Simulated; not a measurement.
# 2H-MoSSe bilayer (2H stacking) in a perpendicular field

What dipole does a perpendicular field induce in the 2H-MoSSe bilayer (2H stacking), and does the gap follow? A positive field points along +c.

Calculated with an electronic-structure code; plane-wave DFT, PBE-D3(BJ), built-in PAW (set soft_1); PAW set soft_1, in the first sound run; inputs show where later runs differ.

This is a report of a sequence of runs, with most program output left out.

## (1) The structure

The cell holds 6 atoms: 2 Se, 2 Mo and 2 S. Cell: a = 3.250 Å, b = 3.250 Å, c = 50.636 Å, α = 90.0°, β = 90.0°, γ = 120.0°. Regions: layer 1: 2H-MoSSe, 3 atoms (1 Se, 1 Mo and 1 S); layer 2: 2H-MoSSe, 3 atoms (1 Se, 1 Mo and 1 S). Vacuum lies along c.

## (2) Relaxing the slab

The starting cell is a guess, so the in-plane lattice and the atoms are relaxed first, with the slab cut off from its images along the normal.

The input, input.yaml:

```yaml
crystal:
  lattice:
    - [3.25, 0.0, 0.0]
    - [-1.625, 2.8145825623, 0.0]
    - [0.0, 0.0, 50.6361427554]
  atoms:
    - { symbol: Se, position: [0.3333333333, 0.6666666667, 0.4028742888] }
    - { symbol: Mo, position: [0.0, 0.0, 0.4385884125] }
    - { symbol: S, position: [0.3333333333, 0.6666666667, 0.469883172] }
    - { symbol: Se, position: [0.0, 0.0, 0.530116828] }
    - { symbol: Mo, position: [0.3333333333, 0.6666666667, 0.5658309517] }
    - { symbol: S, position: [0.0, 0.0, 0.5971257112] }
  periodic: [true, true, false]
kpoints:
  mp_grid: { grid: [12, 12, 1] }
hamiltonian:
  xc: pbe
  dispersion: d3bj
  pseudopotentials: { kind: paw, paw: { folder: soft_1 } }
scf:
  occupations: { method: fermi_dirac, width: 0.05 }
  convergence: { dr2_threshold: 1.0e-09 }
relax:
  f_tol: 0.004
  max_steps: 90
  cell: {}
output:
  write_potential: true
  write_density: true
  volumetric_format: npy
```

The run is started by

```sh
dft run input.yaml --threads 4 --pin off --max-ram 6144MiB --backend cpu --events-out ev --progress --plain --runs-dir out
```

Run time: 88 s. Hardware: 4 threads of Arm Neoverse V2, shared host; peak memory 0.95 GiB.

Step by step:

```tsv
step	energy less that of the first step (eV)	largest force component (eV/Å)	volume (Å³)
1	0.0000	1.5490	463.19
2	0.0169	2.2714	457.10
3	-0.2636	0.3190	453.97
4	-0.2792	0.0448	452.88
5	-0.2794	0.0104	452.97
6	-0.2794	0.0021	453.03
7*	-0.2790	0.0020	453.03
```

Relaxation steps marked * repeat the geometry before them on a plane-wave basis chosen anew for their cell, so energy and pressure can jump there. Relaxation step 2 was tried and not accepted.

The run keeps the 6 symmetry operations that it works with, so distortions that break them were not tested.

```tsv
cell as run	before	after	change
a (Å)	3.250	3.214	-1.1 %
b (Å)	3.250	3.214	-1.1 %
```

The atoms that moved most (Å, along periodic axes as changes of fractional coordinates times the final cell, across vacuum about the mean position):

```tsv
atom	dx	dy	dz	length
Se1	0.000	0.000	0.197	0.197
S6	0.000	0.000	-0.181	0.181
Mo5	0.000	0.000	-0.130	0.130
Mo2	0.000	0.000	0.098	0.098
S3	0.000	0.000	0.047	0.047
Se4	0.000	0.000	-0.031	0.031
```

Final coordinates:

```xyz
6
Lattice="3.2142 0.0000 0.0000 -1.6071 2.7836 0.0000 0.0000 0.0000 50.6361" Properties=species:S:1:pos:R:3
Se    0.0000    1.8557   20.5974
Mo    0.0000    0.0000   22.3069
S     0.0000    1.8557   23.8397
Se    0.0000    0.0000   26.8121
Mo    0.0000    1.8557   28.5210
S     0.0000    0.0000   30.0551
```

The lattice constant a goes from 3.250 to 3.214 Å.

## (3) Single point, field 0

A sawtooth potential applies the field, turning back in the middle of the vacuum. With the dipole correction the typed value is the field outside the slab. The induced dipole is small, so the SCF threshold is tight.

The cell differs from the one that the last finished run ended in (c 50.636 → 27.458 Å).

The input, input.yaml:

```yaml
crystal:
  lattice:
    - [3.2141734825, 0.0, 0.0]
    - [-1.6070867413, 2.783555888, 0.0]
    - [0.0, 0.0, 27.4576133397]
  atoms:
    - { symbol: Se, position: [0.3333333333, 0.6666666667, 0.3277779423] }
    - { symbol: Mo, position: [0.0, 0.0, 0.3900356827] }
    - { symbol: S, position: [0.3333333333, 0.6666666667, 0.445861572] }
    - { symbol: Se, position: [0.0, 0.0, 0.5541143924] }
    - { symbol: Mo, position: [0.3333333333, 0.6666666667, 0.6163523216] }
    - { symbol: S, position: [0.0, 0.0, 0.6722220577] }
kpoints:
  mp_grid: { grid: [18, 18, 1] }
  band_path:
    path: [[0, 0, 0], [0.5, 0, 0], [0.33333333, 0.33333333, 0], [0, 0, 0]]
    npoints: 16
hamiltonian:
  xc: pbe
  dispersion: d3bj
  pseudopotentials: { kind: paw, paw: { folder: soft_1 } }
scf:
  occupations: { method: fermi_dirac, width: 0.05 }
  convergence: { dr2_threshold: 1.0e-10 }
efield:
  axis: 3
  dipole_correction: true
  ramp_position: 0.97
  ramp_width: 0.06
  amplitude: 0
output:
  dos: { projected: true, e_range: [-6, 5] }
  bader: true
  write_potential: true
  write_density: true
  volumetric_format: npy
  elf: true
```

Wall time 33 s (4 threads); peak memory 0.8 GiB.

Numbers from this step:

* dipole along the normal: -0.06943 e·Å
* gap along the path: 0.8714 eV
* smallest direct gap along the path: 1.049 eV
* step between the vacuum levels: 1.404 eV
* ionisation energy, upper face: 5.842 eV
* electron affinity, upper face: 4.970 eV
* ionisation energy, lower face: 4.438 eV
* gap, the smaller of path and mesh: 0.8714 eV

Running mean over a fixed 2.7 Å (it still follows the layers) of the planar mean; the ramp of the sawtooth is left out. The electron's electrostatic potential energy less the Fermi level by z:

z (Å), electron's electrostatic potential energy less the Fermi level (eV) and a bar from the least value:
```
      3.5        4.0 ############################
      4.0        4.0 ############################
      4.5        4.0 ############################
      5.0        4.0 ############################
      5.5        4.0 ###########################
      6.0        4.0 ###########################
      6.5        3.8 ###########################
      7.0        3.0 ##########################
      7.5        1.5 #######################
      8.0       -0.2 ####################
      8.5       -2.0 #################
      9.0       -4.6 ############
      9.5       -8.1 ######
     10.0      -10.1 ##
     10.5      -10.8 #
     11.0      -11.4 
     11.5      -11.2 
     12.0       -8.3 ######
     12.5       -4.5 ############
     13.0       -2.3 ################
     13.5       -1.2 ##################
     14.0       -0.3 ####################
     14.5       -0.9 ###################
     15.0       -2.7 ###############
     15.5       -6.0 ##########
     16.0       -8.9 ####
     16.5       -9.9 ###
     17.0      -10.6 ##
     17.5      -10.9 #
     18.0       -9.1 ####
     18.5       -5.3 ###########
     19.0       -2.1 #################
     19.5        0.3 #####################
     20.0        2.9 #########################
     20.5        4.8 #############################
     21.0        5.3 ##############################
     21.5        5.4 ##############################
     22.0        5.4 ##############################
     22.5        5.4 ##############################
     23.0        5.5 ##############################
     23.5        5.5 ##############################
     24.0        5.5 ##############################
```

The density of states has structure finer than the step of the table below, so its rows give means over 0.25 eV, whole bins alone (the curve runs from -6 to 2.3 eV). Peaks (eV: height): -4.180: 11.1, -3.520: 12.3, -2.500: 14.2, -1.700: 13.9, 1.640: 11.7, 1.940: 14.4, 1.990: 11.7.

Density of states against energy, zero at the Fermi level of the run, which the smearing sets inside the gap; means over each step:

```tsv
energy (eV)	density of states (states/eV a cell)
-5.75	3.54
-5.50	6.02
-5.25	2.94
-5.00	5.76
-4.75	2.72
-4.50	6.30
-4.25	6.39
-4.00	4.56
-3.75	4.80
-3.50	6.34
-3.25	3.73
-3.00	5.19
-2.75	5.36
-2.50	5.80
-2.25	6.02
-2.00	4.48
-1.75	6.93
-1.50	3.07
-1.25	3.64
-1.00	3.32
-0.75	1.73
-0.50	0.469
-0.25	0
0.00	0
0.25	0
0.50	1.29
0.75	4.03
1.00	3.06
1.25	7.37
1.50	6.33
1.75	6.48
2.00	8.19
```

Projected DOS per atom over height of the atomic layer and energy from the Fermi level. Layers: Se Mo S Se Mo S from below.

Values in states/eV, 22 rows by 6 columns, each cell a mean:
```
0.40 0.88 0.44 0.64 2.25 0.90
0.50 1.39 0.72 0.69 2.65 0.61
0.74 2.65 0.76 0.51 1.90 0.28
0.64 2.39 0.39 0.12 0.31 0.05
0.68 1.87 0.33 0.05 0.13 0.02
0.00 0.00 0.00 0.00 0.00 0.00
0.00 0.00 0.00 0.00 0.00 0.00
0.00 0.03 0.03 0.06 0.30 0.07
0.01 0.10 0.08 0.33 1.48 0.54
0.08 0.53 0.18 0.54 1.50 0.74
0.41 1.71 0.57 0.87 0.72 0.47
0.46 1.01 0.48 1.15 0.98 0.85
1.22 0.92 0.63 1.29 0.76 1.03
1.26 1.10 0.89 0.51 0.83 0.70
1.00 0.57 0.86 0.45 0.80 0.63
0.54 0.90 0.79 0.94 1.33 1.35
0.50 0.87 0.73 0.59 0.67 0.78
0.84 1.09 1.07 1.00 1.16 1.41
0.80 0.75 0.80 0.51 0.40 0.44
1.07 1.06 1.22 0.35 0.34 0.44
0.52 0.46 0.52 0.94 1.19 1.31
0.45 0.35 0.43 0.97 0.79 0.52
```
Columns: height of the atomic layer (Å) from 9 to 18.5 (not evenly spaced); rows upwards: energy from the Fermi level (eV) from -5.96 to 2.32.

Electronic bands along the path, in eV, zero at the Fermi level of the run, which the smearing sets inside the gap:

```tsv
point	band 33	band 34	band 35	band 36	band 37	band 38	band 39	band 40
Γ	-1.69	-1.69	-1.01	-0.39	1.67	1.67	2.03	2.03
halfway	-2.07	-1.93	-1.77	-1.24	0.73	1.18	1.38	1.84
M	-1.89	-1.86	-1.23	-1.20	1.00	1.38	1.64	2.07
halfway	-2.81	-2.47	-1.44	-0.79	0.87	1.49	1.70	1.99
K	-3.18	-2.69	-1.20	-0.56	0.49	1.13	1.48	2.18
halfway	-2.31	-1.80	-1.73	-1.15	0.48	1.08	1.18	1.67
Γ	-1.69	-1.69	-1.01	-0.39	1.67	1.67	2.03	2.03
```

ELF in the ca plane at fractional y = 0.667, with atoms of Se and S and Mo within 0.2 Å of it. It is the smooth field of the valence electrons, not physical close to the nuclei.

Ten even steps from '0' (0.00) to '9' (0.91), each cell a mean:
```
00000000000012234212321233100267777532257888
00000000000001233212321222100368777532357888
00000000001356777632223677630146776322235776
00000000014789877763137878982013443357633442
00000000136899733663247514995000122576763210
00000000136899722663247403995000122575663210
00000000024799866763237867983012343367742332
00000000001367777642224788741135665323325665
```
Columns run along c (16.0 Å, from fractional 0.13 to 0.71 of the cell), rows up along a (3.2 Å). Atoms in or near the plane, at fractional coordinates: Se at (0.33, 0.33), S at (0.45, 0.33), Mo at (0.62, 0.33).

Electrostatic potential energy in the ca plane at fractional y = 0.667, with atoms of Se and S and Mo within 0.2 Å of it. With pseudopotentials it is smooth inside the atoms' cores, unlike the true potential.

Values in eV, 5 rows by 16 columns, each cell a mean:
```
  8   7   7   7   6   4   0 -13   1   6   6  -3  -3   2   1  -2
  8   7   7   7   6  -2  -2  -6  -1   2   6   1  -1  -7  -2   1
  8   7   7   7   2  -8  -9   1 -23 -22   6   5  -3 -40 -20   5
  8   7   7   7   0  -2  -8   2 -28 -27   6   6  -5 -42 -24   5
  8   7   7   7   5  -9  -5  -3  -8  -6   6   3  -1 -21  -8   3
```
Columns run along c (16.0 Å, from fractional 0.13 to 0.71 of the cell; values clipped at the 3rd and 97th percentile), rows up along a (3.2 Å). Atoms in or near the plane, at fractional coordinates: Se at (0.33, 0.33), S at (0.45, 0.33), Mo at (0.62, 0.33).

Valence density in the ca plane at fractional y = 0.667, with atoms of Se and S and Mo within 0.2 Å of it. It is the smooth field of the valence electrons, not physical close to the nuclei.

Ten steps, logarithmic in the rise over the least value, from '0' (0 e/Å³) to '9' (32 e/Å³), each cell a mean:
```
00000000000000011112221110000011221111111211
00000000000000001112221110000011221111111221
00000000000000112111111121100001111112211111
00000000000001344211112232210000111245431110
00000000000012698421112322310000011356642100
00000000000012699421112322320000011466642100
00000000000012355321112333210000111245531100
00000000000001122111111222100001111122211111
```
Columns run along c (16.0 Å, from fractional 0.13 to 0.71 of the cell), rows up along a (3.2 Å). Atoms in or near the plane, at fractional coordinates: Se at (0.33, 0.33), S at (0.45, 0.33), Mo at (0.62, 0.33).

The gap is 0.87 eV, with the valence edge 5.84 eV and the conduction edge 4.97 eV under the upper vacuum level.

## (4) Single point, field 0.03 V/Å

Changes to input.yaml since step 3:

```diff
@@ -29,6 +29,4 @@
   ramp_width: 0.06
-  amplitude: 0
+  amplitude: 0.03
 output:
-  dos: { projected: true, e_range: [-6, 5] }
-  bader: true
   write_potential: true
@@ -36,2 +34 @@
   volumetric_format: npy
-  elf: true
```

It took 23 s on 4 threads; peak memory 0.77 GiB; 88 s of CPU time.

The dipole is -0.0534 e·Å, 0.0160 e·Å from its value without field, and the gap 0.854 eV.

## (5) Single point, field -0.03 V/Å

Changes to input.yaml since step 4:

```diff
@@ -29,3 +29,3 @@
   ramp_width: 0.06
-  amplitude: 0.03
+  amplitude: -0.03
 output:
```

It took 22 s on 4 threads; peak memory 0.77 GiB.

The dipole is -0.0855 e·Å, -0.0160 e·Å from its value without field, and the gap 0.888 eV.

## (6) Atoms held, field 0.15 V/Å

Changes to input.yaml since step 5:

```diff
@@ -27,5 +27,5 @@
   dipole_correction: true
-  ramp_position: 0.97
-  ramp_width: 0.06
-  amplitude: -0.03
+  ramp_position: 0.9545
+  ramp_width: 0.0856
+  amplitude: 0.15
 output:
```

Elapsed: 23 s, on 4 threads; peak memory 0.77 GiB; 87 s of CPU time.

The dipole is 0.0108 e·Å, 0.0802 e·Å from its value without field, and the gap 0.781 eV.

## (7) Single point, field 0.25 V/Å

Changes to input.yaml since step 6:

```diff
@@ -29,3 +29,3 @@
   ramp_width: 0.0856
-  amplitude: 0.15
+  amplitude: 0.25
 output:
```

Wall time 22 s (4 threads); peak memory 0.72 GiB; 85 s of CPU time.

The dipole is 0.0643 e·Å, 0.134 e·Å from its value without field, and the gap 0.716 eV.

## (8) Single point, field -0.25 V/Å

Changes to input.yaml since step 7:

```diff
@@ -29,4 +29,6 @@
   ramp_width: 0.0856
-  amplitude: 0.25
+  amplitude: -0.25
 output:
+  dos: { projected: true, e_range: [-6, 5] }
+  bader: true
   write_potential: true
@@ -34 +36,2 @@
   volumetric_format: npy
+  elf: true
```

Run time: 32 s. Hardware: 4 threads; peak memory 0.78 GiB; 2.1 min of CPU time.

The dipole is -0.203 e·Å, -0.133 e·Å from its value without field, and the gap 0.995 eV.

## (9) Response, atoms held

This step: plane-wave DFT, PBE-D3(BJ), built-in PAW (set soft_1); response to a field along the normal, atoms held; PAW set soft_1.

The dipoles give the slope, and the difference of two potentials shows where the field is screened.

This step gave:

| Property | Result |
| --- | --- |
| equivalent conductor thickness p/(ε₀AE) | 10.81 Å |
| distance between the outer atoms | 9.458 Å |

The dipole of the cell by applied field:

```tsv
applied field (V/Å)	dipole of the cell (e·Å)
-0.250	-0.203
-0.030	-0.0855
0.000	-0.0694
0.030	-0.0534
0.150	0.0108
0.250	0.0643
```

Local field over the applied field, running mean. From the potentials at -0.03 and 0.03 V/Å; running mean over 2.5 Å. Local field over applied field against z:

```tsv
z (Å)	local field over applied field
5	0.995
6	0.960
7	0.781
8	0.443
9	0.136
10	0.0397
11	0.0385
12	0.0942
13	0.222
14	0.243
15	0.128
16	0.0444
17	0.0352
18	0.0933
19	0.335
20	0.684
21	0.929
22	0.991
23	0.999
```

Electrons, planar mean, per unit field. The induced electron density by z:

z (Å), induced electron density (e/Å³ per V/Å) and a bar from the least value:
```
        5    0.00002 ############
        6    0.00019 #############
        7    0.00128 ##################
        8    0.00356 ##############################
        9    0.00086 ################
       10   -0.00071 ########
       11    0.00025 #############
       12   -0.00069 ########
       13   -0.00190 ##
       14    0.00139 ###################
       15    0.00083 ################
       16   -0.00035 ##########
       17    0.00018 #############
       18   -0.00051 #########
       19   -0.00229 
       20   -0.00215 #
       21   -0.00034 ##########
       22   -0.00004 ############
       23    0.00000 ############
```

The smaller of the gaps on the path and on the k-mesh, counted as 0 under 0.03 eV. The gap by applied field:

```tsv
applied field (V/Å)	gap (eV)
-0.250	0.995
-0.030	0.888
0.000	0.871
0.030	0.854
0.150	0.781
0.250	0.716
```

By hand: between -0.03 and 0.03 V/Å the dipole changes by 0.03206 e·Å, a slope of 0.5343 e·Å²/V. A perfect conductor of thickness t has p = ε₀AEt, so t = 180.95 × 0.5343 / 8.947 = 10.81 Å (e/ε₀ = 180.95 V·Å, A in Å²).

The induced dipole is that of a conductor 10.81 Å thick.

## (10) Field on, atoms free, field 0.1 V/Å

This step: plane-wave DFT, PBE-D3(BJ), built-in PAW (set soft_1); PAW set soft_1.

Now the atoms may follow the field. A weak field makes forces of meV/Å to tens of meV/Å, so the force tolerance is set well below the usual one.

Changes to input.yaml since step 8:

```diff
@@ -13,6 +13,3 @@
 kpoints:
-  mp_grid: { grid: [18, 18, 1] }
-  band_path:
-    path: [[0, 0, 0], [0.5, 0, 0], [0.33333333, 0.33333333, 0], [0, 0, 0]]
-    npoints: 16
+  mp_grid: { grid: [12, 12, 1] }
 hamiltonian:
@@ -29,6 +26,7 @@
   ramp_width: 0.0856
-  amplitude: -0.25
+  amplitude: 0.1
+relax:
+  f_tol: 0.001
+  max_steps: 60
 output:
-  dos: { projected: true, e_range: [-6, 5] }
-  bader: true
   write_potential: true
@@ -36,2 +34 @@
   volumetric_format: npy
-  elf: true
```

It took 17 s on 4 threads; peak memory 0.6 GiB; 65 s of CPU time.

No atom moved by 0.005 Å in the relaxation.

Numbers from this step:

| Quantity | Value |
| --- | --- |
| dipole along the normal | -0.01590 e·Å |

The relaxation took 3 steps and lowered the energy by 3.7e-6 eV; the largest force on the free atoms ends at 7.8e-4 eV/Å.

The dipole is -0.0159 e·Å, 0.0535 e·Å from its value without field, and the gap on the mesh 0.813 eV.

## (11) Relaxing in the field, field -0.1 V/Å

The opposite sign, again from the field-free geometry; the difference of the two cancels what relaxes without a field.

Changes to input.yaml since step 10:

```diff
@@ -26,3 +26,3 @@
   ramp_width: 0.0856
-  amplitude: 0.1
+  amplitude: -0.1
 relax:
```

Elapsed: 20 s, on 4 threads; peak memory 0.6 GiB; 76 s of CPU time.

Hardly anything moved in the relaxation; the energy changed by under 0.2 meV an atom.

Numbers from this step:

```
dipole along the normal : -0.1229 e·Å
```

The relaxation took 4 steps and lowered the energy by 3.7e-6 eV; the largest force on the free atoms ends at 5.7e-4 eV/Å.

The dipole is -0.123 e·Å, -0.0535 e·Å from its value without field, and the gap on the mesh 0.926 eV.

[end of part 1 of 2]

[Logs are printed without paths, hosts, clocks, repeated set-up lines and the standing remarks that a program may print on its own settings, such as how far it seeks lower states.]

[Hosts, paths, dates, database ids (printed as entryN), source tags and the programs' standing remarks are cut or masked in the printed files.]

[Maps of the electrostatic potential energy from the program leave out the sawtooth potential of an applied field or a dipole correction, so their vacuum need not be flat; planar profiles and work functions include it.]

[The density of states shown here was stored with 400 of the rows of the run's finer table, so its peaks can read low, often by over a quarter, or be missed, and its means over a window can be off by a tenth or more.]
